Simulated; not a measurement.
## Band gap of GaN (honeycomb bilayer) from density functionals to GW

Aim: the gap of GaN (honeycomb bilayer) at several levels of theory on one structure, with the time that each takes.

Method: density functionals, hybrids and G0W0, plane waves, PAW.

This is a report of a sequence of runs, with most program output left out.

### Step 1. The starting structure

The cell holds 4 atoms: 2 Ga and 2 N. Cell: a = 3.204 Å, b = 3.204 Å, c = 31.100 Å, α = 90.0°, β = 90.0°, γ = 120.0°. Regions: layer 1 (GaN-hc), 2 atoms (1 Ga and 1 N); layer 2 (GaN-hc), 2 atoms (1 Ga and 1 N). Vacuum lies along c.

The structure was relaxed with PBE-D3(BJ). The runs that relaxed it are not among those shown. The Coulomb interaction is cut off across the vacuum.

The logs state that the PAW files were generated under PBE.

### Step 2. PBE on the 9×9×1 mesh

Levels along a band path and on the mesh show where this functional puts the band edges.

This step: DFT, PBE, plane waves, PAW; PAW set soft_1.

input.yaml reads:

```yaml
crystal:
  lattice:
    - [3.2040127423, 0.0, 0.0]
    - [-1.6020063712, 2.7747564289, 0.0]
    - [0.0, 0.0, 31.1]
  atoms:
    - { symbol: Ga, position: [0.3333333333, 0.6666666667, 0.4367666773] }
    - { symbol: "N", position: [0.6666666667, 0.3333333333, 0.4364445185] }
    - { symbol: Ga, position: [0.3333333333, 0.6666666667, 0.5632333227] }
    - { symbol: "N", position: [0.6666666667, 0.3333333333, 0.5635554815] }
  periodic: [true, true, false]
kpoints:
  mp_grid: { grid: [9, 9, 1] }
  band_path:
    path:
      - [0, 0, 0]
      - [0.5, 0, 0]
      - [0.3333333333333, 0.3333333333333, 0]
      - [0, 0, 0]
    npoints: 10
hamiltonian:
  xc: pbe
  pseudopotentials: { kind: paw, paw: { folder: soft_1 } }
scf:
  occupations: { method: fermi_dirac, width: 0.02 }
  n_extra_bands: 5
output:
  eigenvalues: true
  write_density: true
  write_potential: true
  elf: true
  volumetric_format: npy
```

Run with:

```bash
$ dft run input.yaml --threads 4 --pin off --max-ram 17510MiB --backend cpu --events-out ev --progress --plain --runs-dir out
```

Run time: 8.3 s. Hardware: 4 threads of Arm Neoverse N1, shared host; peak memory 0.52 GiB; 31 s of CPU time.

Numbers from this step:

```yaml
filled_bands: 18
gap: 1.697 eV
valence_top_at: K
conduction_bottom_at: Γ
least_direct_gap: 2.124 eV
cell_height: 31.1 Å
thickness_between_outer_atoms: 3.953 Å
ionisation_potential_top_face: 5.178 eV
electron_affinity_top_face: 3.481 eV
```

Over mesh and path the gap is 1.697 eV, from k = (0.333, 0.333, 0.000) to k = Γ. The least direct gap found is 2.124 eV, at k = Γ. The program's warnings for this run: xc potential rough in thin density.

### Step 3. PBE+SOC on the 9×9×1 mesh

This run has two-component orbitals with spin-orbit coupling.

This step: DFT, PBE with spin-orbit coupling, plane waves, PAW; PAW set soft_1.

input.yaml, the sections that differ from step 2:

```yaml
kpoints:
  mp_grid: { grid: [9, 9, 1] }
  band_path:
    path: [[0.0, 0.0, 0.0], [0.5, 0.0, 0.0], [0.3333333333, 0.3333333333, 0.0]]
    npoints: 1
hamiltonian:
  xc: pbe
  pseudopotentials: { kind: paw_fr, paw: { folder: soft_1 } }
scf:
  occupations: { method: fixed }
  n_extra_bands: 10
magnetization:
  noncollinear: true
  spin_orbit: true
# crystal, output: as in step 2
```

Elapsed: 34 s, on 4 threads; peak memory 1.4 GiB; 2.1 min of CPU time.

This step gave:

```
gap                             : 1.694 eV
valence top at                  : K
conduction bottom at            : Γ
least direct gap                : 2.119 eV
cell height                     : 31.1 Å
thickness between outer atoms   : 3.953 Å
ionisation potential (top face) : 5.175 eV
electron affinity (top face)    : 3.480 eV
```

Over mesh and listed points the gap is 1.694 eV, from k = (0.333, 0.333, 0.000) to k = Γ. The least direct gap found is 2.119 eV, at k = Γ. PBE+SOC against PBE: 1.694 − 1.697 = −0.003 eV, with the same mesh, set of files (read in its fully relativistic form for the spin-orbit run) and cutoff, and both edges at the same k points. The spin-orbit run sees mesh and listed points alone, so its gap is an upper bound: the coupling can move an edge off these points, the more so as this crystal has no centre of inversion, and the change over the zone, its sign included where it is small, is not known. The program's warnings for this run: xc potential rough in thin density.

### Step 4. HSE06 on the 6×6×1 mesh

HSE06 mixes in a quarter of exact exchange at short range.

This step: DFT, HSE06, plane waves, PAW; PAW set soft_1.

input.yaml: that of step 3 with these lines changed.

```diff
@@ -12,3 +12,3 @@
 kpoints:
-  mp_grid: { grid: [9, 9, 1] }
+  mp_grid: { grid: [6, 6, 1] }
   band_path:
@@ -17,15 +17,8 @@
 hamiltonian:
-  xc: pbe
-  pseudopotentials: { kind: paw_fr, paw: { folder: soft_1 } }
+  xc: hse06
+  pseudopotentials: { kind: paw, paw: { folder: soft_1 } }
 scf:
   occupations: { method: fixed }
-  n_extra_bands: 10
-magnetization:
-  noncollinear: true
-  spin_orbit: true
+  n_extra_bands: 5
 output:
   eigenvalues: true
-  write_density: true
-  write_potential: true
-  elf: true
-  volumetric_format: npy
```

It took 75 s on 4 threads; peak memory 3.2 GiB.

This step gave:

| Quantity | Value |
| --- | --- |
| gap | 2.895 eV |
| valence top at | K |
| conduction bottom at | Γ |
| least direct gap | 3.298 eV |
| ionisation potential (top face) | 5.869 eV |
| electron affinity (top face) | 2.974 eV |
| exact-exchange fraction | 0.25 |

Over mesh and listed points the gap is 2.895 eV, from k = (0.333, 0.333, 0.000) to k = Γ. The least direct gap found is 3.298 eV, at k = Γ. HSE06 against PBE: 2.895 − 1.697 = +1.198 eV. The runs also differ in mesh (9×9×1 and 6×6×1), so how much of this comes from the functional alone is not known.

### Step 5. G0W0@PBE, 6×6×1 mesh, 407 empty bands, screening to 75 eV, PAW set soft_1 files

G0W0 replaces the xc potential by a self-energy built once from the orbitals of the start. Levels are corrected in the window of bands that the input names, at points of the mesh.

This step: G0W0 on PBE, plane waves, PAW; PAW set soft_1.

input.yaml: that of step 4 with these lines changed.

```diff
@@ -13,7 +13,4 @@
   mp_grid: { grid: [6, 6, 1] }
-  band_path:
-    path: [[0.0, 0.0, 0.0], [0.5, 0.0, 0.0], [0.3333333333, 0.3333333333, 0.0]]
-    npoints: 1
 hamiltonian:
-  xc: hse06
+  xc: pbe
   pseudopotentials: { kind: paw, paw: { folder: soft_1 } }
@@ -21,4 +18,8 @@
   occupations: { method: fixed }
-  n_extra_bands: 5
-output:
-  eigenvalues: true
+  convergence: { dr2_threshold: 1.0e-10 }
+gw:
+  n_empty_bands: 407
+  ecut_chi: 75.0
+  qp_bands: [v2, c2]
+  qp_kpoints: band_edges
+  screening: { model: contour_deformation }
```

It took 4.9 min on 4 threads; peak memory 3.6 GiB; 19 min of CPU time.

Numbers from this step:

| Quantity | Value |
| --- | --- |
| bands summed | 425 |
| plane waves in the screening matrix | 391 |
| G0W0 gap over the corrected points | 3.196 eV |
| k of the valence top | 0.3333, 0.3333, 0 |
| k of the conduction bottom | 0, 0, 0 |
| starting gap on the mesh | 1.696 eV |
| Z at the valence top | 0.7263 |
| Z at the conduction bottom | 0.7925 |
| least direct G0W0 gap over the corrected points | 3.680 eV |

Over 6 of 7 irreducible mesh points the G0W0 gap is 3.196 eV, from k = (0.333, 0.333, 0.000) to k = Γ. The PBE gap of this run on the mesh is 1.696 eV. The two states that bound the G0W0 gap lie that far apart at the start, so the correction of the gap is 3.196 − 1.696 = +1.500 eV.

### Step 6. The ladder

Each gap is the least one over the points named; times are wall times on shared hosts, not benchmarks. A G0W0 time includes the run's own self-consistent start. Runs with listed points see these and the mesh alone, so an edge that moves elsewhere is missed. Rows marked * are further runs, not shown as steps, whose inputs differ from the G0W0 step on the same start in the columns given; solver thresholds can differ too.

```csv
level,mesh,"files, cutoff","bands summed, screening",points,gap (eV),valence top,conduction bottom,least direct gap (eV),time
PBE,9×9×1,"soft_1 PAW, 420 eV",-,mesh and path,1.697,"(0.333, 0.333, 0.000)",Γ,2.124,8.3 s
PBE+SOC,9×9×1,"soft_1 PAW, 420 eV",-,mesh and listed points,1.694,"(0.333, 0.333, 0.000)",Γ,2.119,34 s
HSE06,6×6×1,"soft_1 PAW, 420 eV",-,mesh and listed points,2.895,"(0.333, 0.333, 0.000)",Γ,3.298,75 s
G0W0@PBE*,6×6×1,"soft_1 PAW, 420 eV","182, 41 eV",6 of 7 irreducible mesh points,3.047,"(0.333, 0.333, 0.000)",Γ,3.489,58 s
G0W0@PBE,6×6×1,"soft_1 PAW, 420 eV","425, 75 eV",6 of 7 irreducible mesh points,3.196,"(0.333, 0.333, 0.000)",Γ,3.680,4.9 min
```

### Step 7. What came out

```
PBE, over mesh and path                                          : 1.697 eV
PBE+SOC, over mesh and listed points                             : 1.694 eV
HSE06, over mesh and listed points                               : 2.895 eV
G0W0@PBE (425 bands, 6×6×1), over 6 of 7 irreducible mesh points : 3.196 eV
known limits                                                     : finite bands, screening cutoff and k mesh; no spin-orbit coupling in G0W0; d shells not analysed
```

The rows run from 1.694 eV (PBE+SOC) to 3.196 eV (G0W0@PBE (425 bands, 6×6×1)). They differ in mesh, bands and screening cutoff of G0W0 and the points over which the gap was sought as well as in level, so only pairs that share these are like for like. PBE+SOC against PBE: 1.694 − 1.697 = −0.003 eV, with the same mesh, set of files (read in its fully relativistic form for the spin-orbit run) and cutoff, and both edges at the same k points. The spin-orbit run sees mesh and listed points alone, so its gap is an upper bound: the coupling can move an edge off these points, the more so as this crystal has no centre of inversion, and the change over the zone, its sign included where it is small, is not known. G0W0@PBE (425 bands, 6×6×1) moves the gap of its own start on the mesh by 3.196 − 1.696 = +1.500 eV, between the same two levels. Both edges that PBE shows over mesh and path lie at k points where levels were corrected. Levels at other points were not corrected, so a lower G0W0 gap elsewhere in the zone is not ruled out. What spin-orbit coupling does to the G0W0 levels was not computed, so no sum with the G0W0 gap is formed. For G0W0@PBE: from 182 bands and 41 eV to 425 bands and 75 eV the gap moves by 3.196 − 3.047 = +0.149 eV; bands and screening cutoff rise together, so their parts are not told apart. Two runs can't test a law of convergence, so the limit is not known. The G0W0 runs are scalar-relativistic. One-shot GW is known to converge slowly in bands for compounds with shallow d shells. The cell holds Ga; the filling of the d shell and its place against the gap were not analysed here. No pair of G0W0 runs that differ in the mesh alone is shown (6×6×1 is a supercell whose nearest images lie 19 Å apart), so the error from the mesh is not known here. G0W0 is shown with one set of atomic data (soft_1 PAW), so the error from the files is not known here.

[Paths, hosts, dates, memory and timing lines, banners, echoed tables and standing remarks are left out of the program output.]

[Logs are printed without paths, hosts, clocks, repeated set-up lines and the standing remarks that a program may print on its own settings, such as how far it seeks lower states.]

[Runs of the session that timed out or met a known fault of the program may be left out.]

[Cells called generated may have been cut or substituted from an entry of the Crystallography Open Database or the Materials Project.]

[Hosts, paths, dates, database ids (printed as entryN), source tags and the programs' standing remarks are cut or masked in the printed files.]
